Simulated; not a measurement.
Records of electronic-structure calculations.

## C(111) slab, H on the bottom face (45 atoms): support functions against a reference

The cell holds 45 atoms: 36 C and 9 H. Its edges and angles: a = 7.567 Å, b = 7.567 Å, c = 15.664 Å, α = 90.0°, β = 90.0°, γ = 120.0°. It derives from C (diamond-structure). diamond-structure C (a = 3.567 A), (111) slab of 4 atomic planes, 3 x 3 surface cells, H on the broken bonds of the bottom face, 12 A of vacuum; displaced by a Gaussian of 0.02 A. Regions: slab, 36 atoms (36 C); hydrogen, 9 atoms (9 H). Vacuum lies along c.

```
method                       : Kohn-Sham DFT, PBE+D3(BJ), PAW (set soft_2), plane waves (and 4 further levels or steps)
program                      : unnamed code
settings of one run          : cutoff 420 eV, 2×2×1 k-mesh, Fermi-Dirac occupations, smearing width 0.025 eV, threads 4, repeats 1×1×1
cost                         : 13 runs, 11 min in all on 4 threads of AMD EPYC 9R45, shared host (the runs of this entry)
notes                        : The program’s warnings: xc potential rough in thin density. 24 levels are partly filled, by over 2 % (on the run’s k-points): no clear gap opens at this level. Levels of broken or missing bonds inside a gap of the host would look the same. The geometry was built by rule, was displaced at random and isn’t relaxed at this level: its force components are 1.8 eV/Å r.m.s. Beside vacuum, support functions can miss their usual error bounds without a warning. The main run has no spin polarisation, so any moments at edges, vacancies or dangling bonds can’t form in it. The electron count is odd and the run has no spin polarisation.
free energy per atom         : -203.4819 eV/atom
r.m.s. force component       : 1.78 eV/Å
wall time of the 12 DFT runs : 11 min
```

Against plane waves at 750 eV, the forces differ by 0.66 meV/Å (0.037 %) with support functions medium, and by 0.23 meV/Å in the closest run (support functions high). At 45 atoms the fastest of the runs at a preset level, support functions low, takes 3.9 times the time of plane waves, in 19 SCF cycles against 17.

[Logs are printed without paths, hosts, clocks, repeated set-up lines and the standing remarks that a program may print on its own settings, such as how far it seeks lower states.]

[Hosts, paths, dates, database ids (printed as entryN), source tags and the programs' standing remarks are cut or masked in the printed files.]
